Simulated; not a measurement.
**CaO/NaF: band offsets and transmission through a thin layer**

Wanted: offsets, T(E) and decay with thickness for CaO/NaF. The lead is CaO rock salt(001) and the layer set into it NaF rock salt(001), on a common net of side 3.369 Å (-1.4 % and +1.4 % against typed lattice constants near PBE's). Layer spacings come from each crystal relaxed along the normal on that net, and the joins take the mean spacing. The first steps treat the bulk crystals alone.

Method: PBE DFT, plane waves, PAW files, in the first sound run; inputs show where later runs differ.

**1. The starting structure**

Symmetry: I4/mmm, No. 139, tetragonal system. The conventional cell has a = 3.369 Å, b = 3.369 Å, c = 4.876 Å, α = 90.00°, β = 90.00°, γ = 90.00°. Nearest to O lie 6 Ca at 2.38 to 2.44 Å. Nearest to Ca lie 6 O at 2.38 to 2.44 Å. Farther neighbours and most contacts between anions are not listed.

**2. Relaxing along the normal, strain -0.0136, crystal CaO rock salt(001)**

The crystal is held to the common net and relaxed along the normal.

input.yaml reads:

```yaml
crystal:
  lattice:
    - [3.369, 0.0, 0.0]
    - [0.0, 3.369, 0.0]
    - [0.0, 0.0, 4.8758601559]
  atoms:
    - { symbol: O, position: [0.0, 0.0, 0.0] }
    - { symbol: Ca, position: [0.5, 0.5, 0.0] }
    - { symbol: O, position: [0.5, 0.5, 0.5] }
    - { symbol: Ca, position: [0.0, 0.0, 0.5] }
kpoints:
  mp_grid: { grid: [8, 8, 6] }
scf:
  occupations: { method: fixed }
  max_iter: 120
hamiltonian:
  xc: pbe
output: {}
relax:
  f_tol: 0.01
  max_steps: 40
  cell: { fix: [a, b, angles] }
```

The run is started by

```bash
dft run input.yaml --threads 4 --pin off --max-ram 10240MiB --backend cpu --events-out ev --progress --plain --runs-dir out
```

Numbers of over 12 decimals in the logs are rounded to 6 here.

Log:

```text
Engine: dft, aarch64-unknown-linux-gnu
Pseudopotentials: kind: paw
Pseudopotential: O, paw, valence charge 6, recommended cutoff 420 eV (normal), O.paw
Pseudopotential: Ca, paw, valence charge 10, recommended cutoff 420 eV (normal), Ca.paw
Functional definition: PBE
  parameter kappa = 0.804
  parameter beta = 0.066725
  exchange = pbe_x(kappa = kappa, mu = beta*pi^2/3)
  correlation = pbe_c(beta = beta)
Crystal: 4 atoms, lattice volume = 55.342 Å³
Basis set: ecut = 420 eV, 1073 PW (Γ), exchange–correlation on 48×48×72 points (8 copies of the dense FFT grid, shifted against one another)
Bands: 20, of which v1, the nominal top of the filled ones, is band 16 counted from 1 (15 counted from 0)
Symmetry: 32 space group operations
Space group: I4/mmm (ITA 139), of the structure as read, at distance tolerance 3.8e-5 Å
k-points: 60 of 384
Non-local potential: O, projectors of the file, l = 0: 2, l = 1: 2, l = 2: 1
Non-local potential: Ca, projectors of the file, l = 0: 3, l = 1: 2, l = 2: 2
PAW form: soft (Blöchl's): semilocal exchange-correlation on the pseudo side does not see the compensation charge
PAW one-centre angular grid: O, 110 points (default); XC on 64 Gauss nodes
PAW one-centre angular grid: Ca, 110 points (default); XC on 64 Gauss nodes
Initial density: superposition of atomic densities (neutral atoms: chi_scale 0, normalization atom), corrected by the library's trained network
Initial wavefunctions: pseudopotential atomic-orbital guess
Functional: x = pbe(κ = 0.804, μ = 0.219515), c = pbe(β = 0.066725)
SCF iter   1: F=—  HF=-4775.429520 eV  |F-HF|=—  |Δ(HF+E_count)|=         —  Δρ=8.29e-4  dr2=2.80e-4  ethr=1.77e-3  ⟨swp⟩=4.0  Hψ=5471  notcnv=0  defer=86
preconditioner: auto → none  [insulator: Δε(μ)=3.613 eV  Ē_g=17.119 eV  n_scr=14 (ndim 8)  ℏωp=26.4 eV  f_vac=0.000  ε∞_Penn≈3.4]
SCF iter   2: F=—  HF=-4775.429894 eV  |F-HF|=—  |Δ(HF+E_count)|=   3.74e-4  Δρ=1.48e-3  dr2=1.24e-3  ethr=8.76e-7  ⟨swp⟩=2.2  Hψ=2759  notcnv=0  defer=116
SCF iter   3: F=—  HF=-4775.429684 eV  |F-HF|=—  |Δ(HF+E_count)|=   2.10e-4  Δρ=5.45e-4  dr2=1.82e-4  ethr=8.76e-7  ⟨swp⟩=2.0  Hψ=1748  notcnv=0  defer=105
SCF iter   4: F=—  HF=-4775.429731 eV  |F-HF|=—  |Δ(HF+E_count)|=   4.70e-5  Δρ=1.83e-4  dr2=1.85e-5  ethr=5.67e-7  ⟨swp⟩=2.0  Hψ=1771  notcnv=0  defer=118
SCF iter   5: F=—  HF=-4775.429719 eV  |F-HF|=—  |Δ(HF+E_count)|=   1.22e-5  Δρ=8.43e-5  dr2=4.30e-6  ethr=5.77e-8  ⟨swp⟩=2.2  Hψ=1959  notcnv=0  defer=33
SCF iter   6: F=—  HF=-4775.429718 eV  |F-HF|=—  |Δ(HF+E_count)|=   5.59e-7  Δρ=5.18e-5  dr2=1.73e-6  ethr=1.35e-8  ⟨swp⟩=1.0  Hψ=1200  notcnv=0  defer=34
SCF iter   7: F=-4775.429718 eV  HF=-4775.429718 eV  |F-HF|=2.13e-8  |Δ(HF+E_count)|=   3.68e-7  Δρ=6.13e-6  dr2=2.48e-8  ethr=3.13e-10  ⟨swp⟩=3.0  Hψ=4260  notcnv=0
SCF 1 converged in 7 iterations: F = -4775.429718 eV  dr2 = 2.48e-8
  greatest PAW one-centre occupation: 0.995 electrons in one spin orbital (limit 2), on the Ca atom at site 3 (counted from 0), in its partial waves of l = 0
relax step   1: F+E_penalty+E_count = -4775.42971776 eV  Δ(F+E_penalty+E_count) = +0.000e0 eV  max|allowed force component| = 5.436e-30 eV/Å  Δτ_max = 0.0000 Å  P = +2.147 GPa  Ω = 55.342 Å³  fix = [a, b, alpha, beta, gamma]  reactions: a +3.333, b +3.333 GPa  (7 SCF iters, dr2 threshold 1.00e-7 eV, accepted)
Crystal: 4 atoms, lattice volume = 55.291 Å³
Initial density: handed on by an earlier stage of this run
Initial wavefunctions: those handed on with the density
iter 1 solved again at ethr=6.69e-9 eV; its pass at ethr=3.10e-3 eV (dr2=2.14e-6 eV) is discarded
SCF iter   1: F=—  HF=-4775.429905 eV  |F-HF|=—  |Δ(HF+E_count)|=         —  Δρ=9.88e-5  dr2=3.85e-6  ethr=6.69e-9  ⟨swp⟩=3.2  Hψ=6235  notcnv=0  defer=53
preconditioner: auto → none  [insulator: Δε(μ)=3.615 eV  Ē_g=17.122 eV  n_scr=14 (ndim 8)  ℏωp=26.4 eV  f_vac=0.000  ε∞_Penn≈3.4]
SCF iter   2: F=—  HF=-4775.429891 eV  |F-HF|=—  |Δ(HF+E_count)|=   1.36e-5  Δρ=4.15e-5  dr2=7.40e-7  ethr=6.69e-9  ⟨swp⟩=2.0  Hψ=2160  notcnv=0  defer=60
SCF iter   3: F=—  HF=-4775.429891 eV  |F-HF|=—  |Δ(HF+E_count)|=   8.70e-8  Δρ=3.45e-5  dr2=5.94e-7  ethr=2.31e-9  ⟨swp⟩=2.8  Hψ=2085  notcnv=0  defer=59
SCF iter   4: F=-4775.429891 eV  HF=-4775.429891 eV  |F-HF|=3.91e-9  |Δ(HF+E_count)|=   1.33e-7  Δρ=5.25e-6  dr2=6.09e-9  ethr=3.90e-10  ⟨swp⟩=2.3  Hψ=4077  notcnv=0
SCF 2 converged in 4 iterations: F = -4775.429891 eV  dr2 = 6.09e-9
relax step   2: F+E_penalty+E_count = -4775.42989128 eV  Δ(F+E_penalty+E_count) = -1.735e-4 eV  max|allowed force component| = 4.622e-30 eV/Å  Δτ_max = 0.0000 Å  P = +2.248 GPa  Ω = 55.291 Å³  energy of the carried Pulay correction = +1.315e-4 eV  fix = [a, b, alpha, beta, gamma]  reactions: a +3.391, b +3.391 GPa  (4 SCF iters, dr2 threshold 1.25e-7 eV, accepted)
Initial wavefunctions: pseudopotential atomic-orbital guess (no wavefunctions were taken with the density)
iter 1 solved again at ethr=1.34e-6 eV; its pass at ethr=3.10e-3 eV (dr2=4.29e-4 eV) is discarded
SCF iter   1: F=—  HF=-4775.429800 eV  |F-HF|=—  |Δ(HF+E_count)|=         —  Δρ=1.16e-5  dr2=1.90e-8  ethr=1.34e-6  ⟨swp⟩=2.1  Hψ=8195  notcnv=0  defer=113
eigensolver tolerance schedule: the retry pair's looser diagonalisation over-reported the residual by 22572.14 of it (diagonalisation noise at an unbounded share of the residual, at the tolerance the schedule requests for it); recorded, not acted on — ethr = c·dr2/N_el stays at c = 1.0e-1
preconditioner: auto → none  [insulator: Δε(μ)=3.616 eV  Ē_g=17.122 eV  n_scr=14 (ndim 8)  ℏωp=26.4 eV  f_vac=0.000  ε∞_Penn≈3.4]
SCF iter   2: F=—  HF=-4775.429787 eV  |F-HF|=—  |Δ(HF+E_count)|=   1.25e-5  Δρ=7.62e-6  dr2=1.14e-8  ethr=5.94e-11  ⟨swp⟩=3.0  Hψ=2906  notcnv=0  defer=82
SCF iter   3: F=—  HF=-4775.429787 eV  |F-HF|=—  |Δ(HF+E_count)|=   6.88e-9  Δρ=4.09e-6  dr2=3.29e-9  ethr=3.57e-11  ⟨swp⟩=2.0  Hψ=1577  notcnv=0  defer=82
SCF iter   4: F=—  HF=-4775.429787 eV  |F-HF|=—  |Δ(HF+E_count)|=   5.74e-9  Δρ=2.86e-6  dr2=1.64e-9  ethr=1.03e-11  ⟨swp⟩=2.0  Hψ=1631  notcnv=0  defer=82
SCF iter   5: F=-4775.429787 eV  HF=-4775.429787 eV  |F-HF|=1.82e-12  |Δ(HF+E_count)|=   2.44e-9  Δρ=2.17e-7  dr2=8.31e-12  ethr=1.00e-12  ⟨swp⟩=3.1  Hψ=5171  notcnv=0
SCF 3 converged in 5 iterations: F = -4775.429787 eV  dr2 = 8.31e-12
relax step   3: F+E_penalty+E_count = -4775.42978730 eV  Δ(F+E_penalty+E_count) = +1.040e-4 eV  max|allowed force component| = 1.609e-30 eV/Å  Δτ_max = 0.0000 Å  P = +2.243 GPa  Ω = 55.291 Å³  fix = [a, b, alpha, beta, gamma]  reactions: a +3.389, b +3.389 GPa  stress off target by 4.84e-2 GPa on what of the cell is left free  SCF on the basis re-selected at this cell (its energy is not comparable with the rows above)  (5 SCF iters)
basis re-selected at this cell: Δ(F+E_penalty+E_count) = +1.040e-4 eV, ΔP = -0.004 GPa vs the last step (what re-selecting the basis moved, of the pressure what is left beyond the Pulay correction that the steps carried, after the strain that the cell walked since its last selection, with what the two solves' SCF thresholds leave and, on support functions, any second-order correction that the steps lacked; it is no m [...]
SCF converged after 5 iterations
Free energy (F): -4775.429787 eV
Harris-Foulkes:  -4775.429787 eV  (|F-HF|=1.82e-12)
Internal energy: -4775.429787 eV  (E = F + TS)
E sigma→0 (E₀):  -4775.429787 eV
Fermi energy:    7.756859 eV
--- Per-component energies (eV) ---
  E_band       = -200.135794
  E_kinetic    = 912.803545
  E_local      = -1779.671666  (includes V_loc(G=0)·N_el)
  E_nonlocal   = 223.044382
  E_hartree    = 590.381879
  E_xc         = -426.731097
  E_vxc        = -536.907501  (∫ρ·V_xc dr)
  E_paw        = -2032.662199  (= ΣΔE_a)
  E_vpaw       = -200.173129  (= ΣTr[D̂ρ^β])
  E_aug_tail   = 0.004826  (compensation charges beyond the density's cutoff)
  E_ewald      = -2262.599457
  E_smearing   = -0.000000  (= −TS)
  E_closure    = -0.000000  (closes the sum)
  Σ components = -4775.429787   (vs F -4775.429787, Δ=0.00e0)
--- Forces (eV/Å), atoms counted from 1 ---
  atom   1  O      0.00000000    -0.00000000     0.00000000
  atom   2  Ca     0.00000000    -0.00000000     0.00000000
  atom   3  O     -0.00000000     0.00000000     0.00000000
  atom   4  Ca     0.00000000     0.00000000    -0.00000000
  max |Σ_I F_I| component: 6.14e-30 eV/Å
--- Stress (GPa, compression-positive) ---
        3.388826      -0.000000       0.000000
       -0.000000       3.388826       0.000000
        0.000000       0.000000      -0.048447
  P = ⅓ Tr σ = 2.2431 GPa (22.431 kbar)
--- Relaxed structure (2 steps of the walk, 2 accepted, 1 SCFs on fresh bases) ---
  F+E_penalty+E_count = -4775.42978730 eV   max|allowed force component| = 1.609e-30 eV/Å   (the final SCF, on the basis selected at the relaxed cell)
  cell:  # Å, volume = 55.2908 Å³
    - [3.369, 0, 0.0]
    - [0, 3.369, 0.0]
    - [0.0, 0.0, 4.871371]
  atoms:
    - { symbol: O, position: [0.0, 0.0, 0.0] }
    - { symbol: Ca, position: [0.5, 0.5, 0.0] }
    - { symbol: O, position: [0.5, 0.5, 0.5] }
    - { symbol: Ca, position: [0.0, 0.0, 0.5] }
```

Run time: 1.8 s. Hardware: 4 threads of Arm Neoverse V2, shared host; peak memory 0.36 GiB.

Little changed from the start: no atom moved by 0.005 Å and no cell edge by 0.1 %.

This step gave:

```yaml
free_energy: -4775.4298 eV
fermi_energy: 7.757 eV
pressure: 2.243 GPa
```

**3. The bulk crystal and its band edges, strain -0.0136, crystal CaO rock salt(001)**

The band edges of this cell are searched, off the mesh as well.

Edit input.yaml of step 2 so:

```diff
@@ -4,3 +4,3 @@
     - [0.0, 3.369, 0.0]
-    - [0.0, 0.0, 4.8758601559]
+    - [0.0, 0.0, 4.8713707814]
   atoms:
@@ -12,2 +12,3 @@
   mp_grid: { grid: [8, 8, 6] }
+  band_path: { path: [VBM, CBM], npoints: 24 }
 scf:
@@ -17,6 +18,7 @@
   xc: pbe
-output: {}
-relax:
-  f_tol: 0.01
-  max_steps: 40
-  cell: { fix: [a, b, angles] }
+output:
+  eigenvalues: true
+checkpoint:
+  write: CaO.run
+  compress: false
+  write_wavefunctions: false
```

Log:

```text
[...]
Crystal: 4 atoms, lattice volume = 55.291 Å³
Basis set: ecut = 420 eV, 1073 PW (Γ)
Bands: 20, of which v1, the nominal top of the filled ones, is band 16 counted from 1 (15 counted from 0)
Symmetry: 32 space group operations
[...]
k-points: 60 of 384
[...]
SCF iter   1: F=—  HF=-4775.429498 eV  |F-HF|=—  |Δ(HF+E_count)|=         —  Δρ=8.27e-4  dr2=2.78e-4  ethr=1.77e-3  ⟨swp⟩=4.0  Hψ=5472  notcnv=0  defer=86
[...]
SCF iter   8: F=-4775.429749 eV  HF=-4775.429749 eV  |F-HF|=1.67e-8  |Δ(HF+E_count)|=   2.86e-8  Δρ=5.47e-6  dr2=1.90e-8  ethr=3.13e-10  ⟨swp⟩=4.8  Hψ=4047  notcnv=0
SCF 1 converged in 8 iterations: F = -4775.429749 eV  dr2 = 1.90e-8
[...]
NSCF: frozen V_eff on 40 k-points
[...]
SCF converged after 8 iterations
Free energy (F): -4775.429749 eV
[...]
Internal energy: -4775.429749 eV  (E = F + TS)
E sigma→0 (E₀):  -4775.429749 eV
Fermi energy:    7.756853 eV
[...]
--- Band table (eV; the first three rows and the last of 60) ---
  k-point 0: bands = [... 12 lower, 7.4051, 7.7055, 7.7569, 7.7569, 11.4407, 12.4856, 13.8896, 14.0411]
  k-point 1: bands = [... 12 lower, 7.4074, 7.4074, 7.7048, 7.7048, 11.5619, 12.9197, 13.6544, 14.2900]
  k-point 2: bands = [... 12 lower, 7.4261, 7.4261, 7.5902, 7.5902, 11.9134, 13.0922, 13.7271, 14.9483]
  k-point 59: bands = [... 12 lower, 6.7286, 6.7286, 6.7286, 6.7286, 13.9709, 13.9709, 13.9709, 13.9709]
```

It took 1.6 s on 4 threads; peak memory 0.33 GiB.

This step gave:

| Quantity | Value |
| --- | --- |
| free energy | -4775.4297 eV |
| gap on the k-mesh | 3.616 eV |
| gap on path | 3.616 eV, by band count; negative where bands overlap |
| edge places on path | 0, 1.319 1/A along the path |

The electronic bands at the labelled points (eV, zero at the Fermi level (highest filled level under fixed occupations); v1 is the highest filled band, c1 the lowest empty one):

| point | v4 | v3 | v2 | v1 | c1 | c2 | c3 | c4 |
| --- | --- | --- | --- | --- | --- | --- | --- | --- |
| VBM | -0.35 | -0.05 | 0.00 | 0.00 | 3.68 | 4.73 | 6.13 | 6.28 |
| halfway | -1.15 | -1.04 | -0.36 | -0.31 | 4.71 | 6.34 | 6.40 | 6.56 |
| CBM | -0.43 | -0.43 | -0.39 | -0.39 | 3.62 | 3.62 | 8.06 | 8.06 |

The electronic bands as a text plot (rows in eV, shown from -1.8 to 6.2 only; labels by their first letter):

```
    6.0 |+++++++++++++       +++++++  +++
    5.7 |             +++++++  +++       ++
    5.4 |           ++++   ++++            ++
    5.1 |      +++++       ++  +++           +++
    4.7 |++++++         +++       ++++          ++
    4.4 |           ++++              +++++++     +++++
    4.1 |      +++++                         +++++++   ++
    3.7 |++++++                                     +++++++++++++
    3.4 |
    3.1 |
    2.7 |
    2.4 |
    2.1 |
    1.7 |
    1.4 |
    1.1 |
    0.7 |
    0.4 |
    0.1 |*************
   -0.3 |********************************************************
   -0.6 |      ************                       ***************
   -0.9 |             ******************************
   -1.3 |********************************************************
   -1.6 |                      **************************
         V                                                      C
```

The searched edges give 3.62 eV, as on the mesh.

(Continued in part 2 of 5.)

[Logs are printed without paths, hosts, clocks, repeated set-up lines and the standing remarks that a program may print on its own settings, such as how far it seeks lower states.]

[Hosts, paths, dates, database ids (printed as entryN), source tags and the programs' standing remarks are cut or masked in the printed files.]
